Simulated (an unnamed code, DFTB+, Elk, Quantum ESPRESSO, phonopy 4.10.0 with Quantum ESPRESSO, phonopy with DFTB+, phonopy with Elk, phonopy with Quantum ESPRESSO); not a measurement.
# SrOs (Pm-3m): frozen phonons in the unit cell

Wanted: relaxed cell and Γ modes of SrOs (Pm-3m), from more than one program.

Main program and level: Quantum ESPRESSO 7.5; DFT PBE, scalar-relativistic, plane waves, SSSP efficiency pseudopotentials (first level).

The structure was built from a prototype and need not be the compound's stable phase.

### Step 1. The starting structure

It takes space group Pm-3m (No. 221, cubic). Conventional cell: a = 4.034 Å, b = 4.034 Å, c = 4.034 Å, α = 90.00°, β = 90.00°, γ = 90.00°. Nearest to Os lie 8 Sr at 3.49 Å. Nearest to Sr lie 8 Os at 3.49 Å. Farther neighbours are not listed.

Structure file:

```cif
data_structure
_symmetry_space_group_name_H-M 'P 1'
_symmetry_Int_Tables_number 1
_cell_length_a 4.0340
_cell_length_b 4.0340
_cell_length_c 4.0340
_cell_angle_alpha 90.000
_cell_angle_beta 90.000
_cell_angle_gamma 90.000
_cell_volume 65.64
loop_
_atom_site_label
_atom_site_type_symbol
_atom_site_fract_x
_atom_site_fract_y
_atom_site_fract_z
_atom_site_occupancy
Os1 Os 0.00000 0.00000 0.00000 1
Sr2 Sr 0.50000 0.50000 0.50000 1
```

### Step 2. A probe with smearing

A cheap run with smearing and empty bands tells whether the crystal has a gap, which sets the smearing width and the k meshes later on.

This step: DFT PBE, scalar-relativistic, plane waves, PAW; PAW set soft_1 (unnamed code).

Input file input.yaml:

```yaml
crystal:
  lattice:
    - [4.03398133, 0.0, 0.0]
    - [0.0, 4.03398133, 0.0]
    - [0.0, 0.0, 4.03398133]
  atoms:
    - { symbol: Os, position: [0.0, 0.0, 0.0] }
    - { symbol: Sr, position: [0.5, 0.5, 0.5] }
kpoints:
  mp_grid: { grid: [4, 4, 4] }
hamiltonian:
  xc: pbe
  pseudopotentials: { kind: paw, paw: { folder: soft_1 } }
scf:
  occupations: { method: gaussian, width: 0.1 }
output:
  forces: true
  stress: true
  eigenvalues: true
```

The run is started by

```
dft run input.yaml --threads 2 --pin off --max-ram 5120MiB --backend cpu --events-out ev --progress --plain --runs-dir out
```

Numbers of over 12 decimals in the logs are rounded to 6 here.

What it wrote:

```text
Engine: dft, x86_64-unknown-linux-gnu
Pseudopotentials: kind: paw
Pseudopotential: Os, paw, valence charge 16, recommended cutoff 420 eV (normal), soft_1/Os.paw
Pseudopotential: Sr, paw, valence charge 10, recommended cutoff 420 eV (normal), soft_1/Sr.paw
Functional definition: PBE
  parameter kappa = 0.804
  parameter beta = 0.066725
  exchange = pbe_x(kappa = kappa, mu = beta*pi^2/3)
  correlation = pbe_c(beta = beta)
Crystal: 2 atoms, lattice volume = 65.645 Å³
Basis set: ecut = 420 eV, 1309 PW (Γ), exchange–correlation on 54×54×54 points (8 copies of the dense FFT grid, shifted against one another)
Bands: 17, of which v1, the nominal top of the filled ones, is band 13 counted from 1 (12 counted from 0)
Symmetry: 48 space group operations
Space group: Pm-3m (ITA 221), of the structure as read, at distance tolerance 4.0e-5 Å
k-points: 10 of 64
[...]
E_aug_tail   = 0.000448  (compensation charges beyond the density's cutoff)
  E_ewald      = -2260.793021
  E_smearing   = -0.021747  (= −TS)
  E_closure    = -0.000000  (closes the sum)
  Σ components = -14926.780953   (vs F -14926.780953, Δ=0.00e0)
--- Forces (eV/Å), atoms counted from 1 ---
  atom   1  Os    -0.00000000     0.00000000     0.00000000
  atom   2  Sr    -0.00000000     0.00000000     0.00000000
  max |Σ_I F_I| component: 4.08e-30 eV/Å
--- Stress (GPa, compression-positive) ---
      -11.214904      -0.000000       0.000000
       -0.000000     -11.214904       0.000000
        0.000000       0.000000     -11.214904
  P = ⅓ Tr σ = -11.2149 GPa (-112.149 kbar)
--- Band table (eV; the first three rows and the last of 10) ---
  k-point 0: bands = [... 9 lower, 6.9399, 6.9399, 8.2626, 8.2626, 8.2626, 12.2037, 12.2037, 14.3835]
  k-point 1: bands = [... 9 lower, 7.1426, 7.2568, 8.1495, 8.1495, 8.3371, 10.8701, 11.7377, 12.8355]
  k-point 2: bands = [... 9 lower, 7.3833, 7.4891, 8.0455, 8.0455, 8.4153, 8.8975, 11.2460, 12.1363]
  k-point 9: bands = [... 9 lower, 7.5346, 7.5346, 8.8621, 8.8621, 9.2381, 9.2381, 9.2381, 9.6132]
[key lines of the parts left out:]
SCF converged after 9 iterations
Free energy (F): -14926.780953 eV
Fermi energy:    8.210094 eV
```

Elapsed: 0.4 s, on 2 threads of AMD EPYC 9R14 (Zen 4), shared host; peak memory 0.32 GiB.

Numbers from this step:

| Item | Value |
| --- | --- |
| pressure | -11.21 GPa |
| volume per atom | 32.82 Å³ |
| gap on the k-mesh | 0 eV |

No gap opens on this mesh, so smearing is kept; the start stands at -11 GPa.

### Step 3. Relaxing the cell, Quantum ESPRESSO PBE

A level has its own equilibrium cell, which is sought here; levels that aren't relaxed below take the first one's cell. Plane waves with SSSP efficiency potentials: the basis doesn't move with the atoms and converges with the cutoff.

This step: DFT PBE, scalar-relativistic, plane waves, SSSP efficiency pseudopotentials (Quantum ESPRESSO 7.5).

Input file relax.py:

```python
import os
import numpy as np
from ase.io import read, write
from ase.calculators.espresso import Espresso, EspressoProfile
from ase.constraints import FixSymmetry
from ase.optimize import BFGS
from ase.filters import FrechetCellFilter

def calculator(label):
    return Espresso(profile=EspressoProfile(command='mpirun -n 2 pw.x -nk 2', pseudo_dir=os.path.abspath('pseudo')), directory=label,
                    pseudopotentials={'Os': 'Os.upf', 'Sr': 'Sr.upf'}, kpts=(10, 10, 10),
                    input_data=dict(ecutwfc=61.0, ecutrho=488.0, occupations='smearing', smearing='fd', degauss=0.00735, conv_thr=1e-10,
                                    mixing_beta=0.7, electron_maxstep=200, tprnfor=True, tstress=True))

atoms = read('POSCAR')
atoms.set_constraint(FixSymmetry(atoms, symprec=1e-3))
atoms.calc = calculator('relax')
opt = BFGS(FrechetCellFilter(atoms), trajectory='relax.traj')
if not opt.run(fmax=0.002, steps=80):
    raise RuntimeError('relaxation not converged')
print('cell', atoms.cell.cellpar().round(4), 'volume per atom', round(atoms.get_volume() / len(atoms), 4))
```

Input file POSCAR:

```
Os Sr
 1.0000000000000000
     4.0339813299999996    0.0000000000000000    0.0000000000000000
     0.0000000000000000    4.0339813299999996    0.0000000000000000
     0.0000000000000000    0.0000000000000000    4.0339813299999996
 Os  Sr 
   1   1
Direct
  0.0000000000000000  0.0000000000000000  0.0000000000000000
  0.5000000000000000  0.5000000000000000  0.5000000000000000
```

The run is started by

```
python relax.py
```

What it wrote:

```text
[clock times left out]
Step          Energy          fmax
BFGS:    0    -3652.722191        2.093021
BFGS:    1    -3652.901071        1.910111
BFGS:    2    -3653.517932        0.084425
BFGS:    3    -3653.518826        0.032861
BFGS:    4    -3653.518873        0.000323
cell [ 3.6069  3.6069  3.6069 90.     90.     90.    ] volume per atom 23.4625
```

The steps of the relaxation:

```tsv
step	energy less that of the first step (eV)	volume (Å³)
1	0.0000	65.64
2	-0.1789	62.77
3	-0.7957	46.50
4	-0.7966	47.09
5	-0.7967	46.93
```

```tsv
conventional cell, symmetrised	before	after	change
a (Å)	4.034	3.607	-10.6 %
b (Å)	4.034	3.607	-10.6 %
c (Å)	4.034	3.607	-10.6 %
volume (Å³/atom)	32.82	23.46	-28.5 %
```

The relaxed structure:

```
CELL_PARAMETERS angstrom
3.60691 0.00000 0.00000
0.00000 3.60691 0.00000
0.00000 0.00000 3.60691
ATOMIC_POSITIONS crystal
Os 0.00000 0.00000 0.00000
Sr 0.50000 0.50000 0.50000
```

Numbers from this step:

```yaml
volume_per_atom: 23.46 Å³
```

The cutoff is raised for this step, since the stress converges more slowly than the forces and a low one would shrink the cell.

### Step 4. Forces on displaced atoms, Quantum ESPRESSO PBE (own cell)

At the zone centre all cells move alike, so single atoms of the unit cell are moved, by 0.02 Å along the few directions that symmetry leaves unlike.

Input file forces.py:

```python
import os
import numpy as np
from ase.io import read, write
from ase.calculators.espresso import Espresso, EspressoProfile
from glob import glob

def calculator(label):
    return Espresso(profile=EspressoProfile(command='mpirun -n 2 pw.x -nk 2', pseudo_dir=os.path.abspath('pseudo')), directory=label,
                    pseudopotentials={'Os': 'Os.upf', 'Sr': 'Sr.upf'}, kpts=(10, 10, 10),
                    input_data=dict(ecutwfc=45.0, ecutrho=360.0, occupations='smearing', smearing='fd', degauss=0.00735, conv_thr=1e-10,
                                    mixing_beta=0.7, electron_maxstep=200, tprnfor=True, tstress=False))

forces = []
for name in sorted(glob('POSCAR-*')):
    atoms = read(name, format='vasp')
    atoms.calc = calculator(name.replace('POSCAR', 'disp'))
    forces.append(atoms.get_forces())
    print(name, 'energy', round(atoms.get_potential_energy(), 6), 'eV  largest force', round(float(abs(forces[-1]).max()), 5), 'eV/A', flush=True)
np.save('forces.npy', np.array(forces))
```

Input file POSCAR:

```
Os Sr
 1.0000000000000000
     3.6069065999999985    0.0000000000000000    0.0000000000000000
     0.0000000000000000    3.6069065999999985    0.0000000000000000
     0.0000000000000000    0.0000000000000000    3.6069065999999985
 Os  Sr 
   1   1
Direct
  0.0000000000000000  0.0000000000000000  0.0000000000000000
  0.5000000000000000  0.5000000000000000  0.5000000000000000
```

Input file displace.py:

```python
import phonopy
from phonopy.interface.calculator import read_crystal_structure, write_supercells_with_displacements

cell, info = read_crystal_structure('POSCAR', interface_mode='vasp')
ph = phonopy.Phonopy(cell, supercell_matrix=[1, 1, 1], primitive_matrix='P')
ph.generate_displacements(distance=0.02)
write_supercells_with_displacements('vasp', ph.supercell, ph.supercells_with_displacements)
ph.save('phonopy_disp.yaml')
print(len(ph.supercells_with_displacements), 'displaced supercells of', len(ph.supercell), 'atoms')
```

The run is started by

```
python displace.py
python forces.py
```

What it wrote:

```text
POSCAR-001 energy -3653.50774 eV  largest force 0.09796 eV/A
POSCAR-002 energy -3653.50774 eV  largest force 0.09799 eV/A
```

The largest force component is 0.098 eV/Å. The forces are taken at 45 Ry, well under the cutoff of the relaxation, so they carry a larger basis error.

### Step 5. From forces to phonons, Quantum ESPRESSO PBE (own cell)

Forces over shifts give the constants, symmetry fills in the rest, and the drift of the forces is removed so that the acoustic modes vanish at Γ.

Input file phonons.py:

```python
import numpy as np
import phonopy

ph = phonopy.load('phonopy_disp.yaml', produce_fc=False, is_nac=False)
f = np.load('forces.npy')
ph.forces = f - f.mean(axis=1, keepdims=True)
ph.produce_force_constants()
ph.symmetrize_force_constants()
ph.run_qpoints([[0, 0, 0]])
print('THz', np.round(ph.qpoints.frequencies[0], 3))
ph.set_irreps([0, 0, 0], degeneracy_tolerance=0.05)
ph.show_irreps()
```

The run is started by

```
python phonons.py
```

What it wrote:

```text
THz [-0.    -0.     0.     4.467  4.467  4.467]

-------------------------------
  Irreducible representations
-------------------------------
q-point: [0. 0. 0.]
Point group: m-3m
Point group at q-point: m-3m

Original rotation matrices:

     1         2         3         4         5         6
 --------  --------  --------  --------  --------  --------
  1  0  0  -1  0  0   0 -1  0   0  1  0  -1  0  0   1  0  0
  0  1  0   0 -1  0   1  0  0  -1  0  0   0 -1  0   0  1  0
  0  0  1   0  0 -1   0  0  1   0  0 -1   0  0  1   0  0 -1

     7         8         9        10        11        12
 --------  --------  --------  --------  --------  --------
  0  1  0   0 -1  0   1  0  0  -1  0  0   0 -1  0   0  1  0
 -1  0  0   1  0  0   0 -1  0   0  1  0  -1  0  0   1  0  0
  0  0  1   0  0 -1   0  0 -1   0  0  1   0  0 -1   0  0  1

    13        14        15        16        17        18
 --------  --------  --------  --------  --------  --------
 -1  0  0   1  0  0   0  1  0   0 -1  0   0  0  1   0  0 -1
  0  1  0   0 -1  0   1  0  0  -1  0  0   1  0  0  -1  0  0
  0  0 -1   0  0  1   0  0 -1   0  0  1   0  1  0   0 -1  0

    19        20        21        22        23        24
 --------  --------  --------  --------  --------  --------
  0  0  1   0  0 -1   0  0  1   0  0 -1   0  0  1   0  0 -1
  0 -1  0   0  1  0  -1  0  0   1  0  0   0  1  0   0 -1  0
  1  0  0  -1  0  0   0 -1  0   0  1  0  -1  0  0   1  0  0

    25        26        27        28        29        30
 --------  --------  --------  --------  --------  --------
  0  0 -1   0  0  1   0  0 -1   0  0  1   0  0 -1   0  0  1
  1  0  0  -1  0  0   0 -1  0   0  1  0  -1  0  0   1  0  0
  0 -1  0   0  1  0  -1  0  0   1  0  0   0  1  0   0 -1  0

    31        32        33        34        35        36
 --------  --------  --------  --------  --------  --------
  0  0 -1   0  0  1   0  1  0   0 -1  0   1  0  0  -1  0  0
[...]
37        38        39        40        41        42
 --------  --------  --------  --------  --------  --------
[...]
43        44        45        46        47        48
 --------  --------  --------  --------  --------  --------
[...]
Transformation matrix:

 1.000  0.000  0.000
 0.000  1.000  0.000
 0.000  0.000  1.000

Rotation matrices after transformation matrix:

     E         i        C4        S4       C4^2       sgh
 --------  --------  --------  --------  --------  --------
[...]
C4        S4       C4^2       sgh       C2        sgd
 --------  --------  --------  --------  --------  --------
[...]
C4^2       sgh       C2        sgd       C3        S6
 --------  --------  --------  --------  --------  --------
[...]
C2        sgd       C3        S6        C4        S4
 --------  --------  --------  --------  --------  --------
[...]
C3        S6        C2        sgd       C3        S6
 --------  --------  --------  --------  --------  --------
[...]
C4        S4        C3        S6        C4        S4
 --------  --------  --------  --------  --------  --------
[...]
0  1  0   0 -1  0   0  0  1   0  0 -1   0  0  1   0  0 -1
  1  0  0  -1  0  0   1  0  0  -1  0  0   0 -1  0   0  1  0

    C3        S6        C2        sgd       C3        S6
 --------  --------  --------  --------  --------  --------
  0 -1  0   0  1  0  -1  0  0   1  0  0   0 -1  0   0  1  0
  0  0  1   0  0 -1   0  0  1   0  0 -1   0  0 -1   0  0  1
 -1  0  0   1  0  0   0  1  0   0 -1  0   1  0  0  -1  0  0

    C2        sgd       C3        S6        C4        S4
 --------  --------  --------  --------  --------  --------
 -1  0  0   1  0  0   0  1  0   0 -1  0   1  0  0  -1  0  0
  0  0 -1   0  0  1   0  0 -1   0  0  1   0  0 -1   0  0  1
  0 -1  0   0  1  0  -1  0  0   1  0  0   0  1  0   0 -1  0

Character table:

  1 (   0.000): T1u
    ( 3,   0.0) ( 3, 180.0) ( 1,   0.0) ( 1, 180.0) ( 1, 180.0) ( 1,   0.0)
    ( 1,   0.0) ( 1, 180.0) ( 1, 180.0) ( 1,   0.0) ( 1, 180.0) ( 1,   0.0)
    ( 1, 180.0) ( 1,   0.0) ( 1, 180.0) ( 1,   0.0) ( 0,   0.0) ( 0,   0.0)
    ( 1, 180.0) ( 1,   0.0) ( 0,   0.0) ( 0,   0.0) ( 1,   0.0) ( 1, 180.0)
    ( 0,   0.0) ( 0,   0.0) ( 1, 180.0) ( 1,   0.0) ( 0,   0.0) ( 0,   0.0)
    ( 1,   0.0) ( 1, 180.0) ( 0,   0.0) ( 0,   0.0) ( 1,   0.0) ( 1, 180.0)
    ( 0,   0.0) ( 0,   0.0) ( 1, 180.0) ( 1,   0.0) ( 0,   0.0) ( 0,   0.0)
    ( 1, 180.0) ( 1,   0.0) ( 0,   0.0) ( 0,   0.0) ( 1,   0.0) ( 1, 180.0)

  4 (   4.467): T1u
    ( 3,   0.0) ( 3, 180.0) ( 1,   0.0) ( 1, 180.0) ( 1, 180.0) ( 1,   0.0)
    ( 1,   0.0) ( 1, 180.0) ( 1, 180.0) ( 1,   0.0) ( 1, 180.0) ( 1,   0.0)
    ( 1, 180.0) ( 1,   0.0) ( 1, 180.0) ( 1,   0.0) ( 0,   0.0) ( 0,   0.0)
    ( 1, 180.0) ( 1,   0.0) ( 0,   0.0) ( 0,   0.0) ( 1,   0.0) ( 1, 180.0)
    ( 0,   0.0) ( 0,   0.0) ( 1, 180.0) ( 1,   0.0) ( 0,   0.0) ( 0,   0.0)
    ( 1,   0.0) ( 1, 180.0) ( 0,   0.0) ( 0,   0.0) ( 1,   0.0) ( 1, 180.0)
    ( 0,   0.0) ( 0,   0.0) ( 1, 180.0) ( 1,   0.0) ( 0,   0.0) ( 0,   0.0)
    ( 1, 180.0) ( 1,   0.0) ( 0,   0.0) ( 0,   0.0) ( 1,   0.0) ( 1, 180.0)
```

Numbers from this step:

* highest optical zone-centre mode (no LO-TO term): 149.0 cm⁻¹
* lowest optical zone-centre mode: 149.0 cm⁻¹

No LO-TO term; unit eigenvectors of the mass-weighted matrix. Modes at Γ, with each element's share of the kinetic energy:

```tsv
mode	frequency (cm⁻¹)	symmetry	Os %	Sr %
1	0.0	T1u	68	32
2	0.0	T1u	68	32
3	0.0	T1u	68	32
4	149.0	T1u	32	68
5	149.0	T1u	32	68
6	149.0	T1u	32	68
```

Displacements in mode 4 (149.0 cm⁻¹), the largest set to 1:
```
Os1  0.00  0.00 -0.46
Sr2  0.00  0.00  1.00
```

The lowest optical mode at Γ lies at 149 cm⁻¹.

### Step 6. Displaced cells, Elk PBE

An all-electron basis needs no pseudopotential; its forces carry a basis error. Each shift is made both ways, which removes forces left at rest.

This step: DFT PBE, all-electron LAPW, scalar-relativistic valence (Elk 11.2.3 (patched)).

Input file forces.py:

```python
import os
import numpy as np
from ase.io import read, write
from ase.calculators.elk import ELK, ElkProfile
from glob import glob

def calculator(label):
    return ELK(profile=ElkProfile(command='elk', sppath=os.path.abspath('species') + '/'), directory=label, tasks=[0], xctype=20, ngridk=np.array((12, 12, 12)),
               rgkmax=7.5, gmaxvr=14.0, lmaxo=8, lmaxapw=10, stype=3, swidth=0.00367, epspot=1e-8, epsengy=1e-6, maxscl=200, mixtype=3, nempty=6)

forces = []
for name in sorted(glob('POSCAR-*')):
    atoms = read(name, format='vasp')
    atoms.calc = calculator(name.replace('POSCAR', 'disp'))
    forces.append(atoms.get_forces())
    print(name, 'energy', round(atoms.get_potential_energy(), 6), 'eV  largest force', round(float(abs(forces[-1]).max()), 5), 'eV/A', flush=True)
np.save('forces.npy', np.array(forces))
```

POSCAR is that of step 4.

displace.py: that of step 4 with these lines changed.

```diff
@@ -5,3 +5,3 @@
 ph = phonopy.Phonopy(cell, supercell_matrix=[1, 1, 1], primitive_matrix='P')
-ph.generate_displacements(distance=0.02)
+ph.generate_displacements(distance=0.03, is_plusminus=True)
 write_supercells_with_displacements('vasp', ph.supercell, ph.supercells_with_displacements)
```

The run is started by

```
python displace.py
OMP_NUM_THREADS=2 python forces.py
```

What it wrote:

```text
POSCAR-001 energy -556791.837784 eV  largest force 0.15659 eV/A
POSCAR-002 energy -556791.837739 eV  largest force 0.15643 eV/A
POSCAR-003 energy -556791.837739 eV  largest force 0.15643 eV/A
POSCAR-004 energy -556791.837784 eV  largest force 0.15659 eV/A
```

Worked out from the results:

| Quantity | Value |
| --- | --- |
| net force left over, by displaced cell | 0, 0, 0, 0 eV/Å |

The largest force component is 0.16 eV/Å.

(Continued in part 2 of 2.)

[Host names and launcher messages were left out of these logs when they were recorded.]

[Logs are printed without paths, hosts, clocks, repeated set-up lines and the standing remarks that a program may print on its own settings, such as how far it seeks lower states.]

[Hosts, paths, dates, database ids (printed as entryN), source tags and the programs' standing remarks are cut or masked in the printed files.]
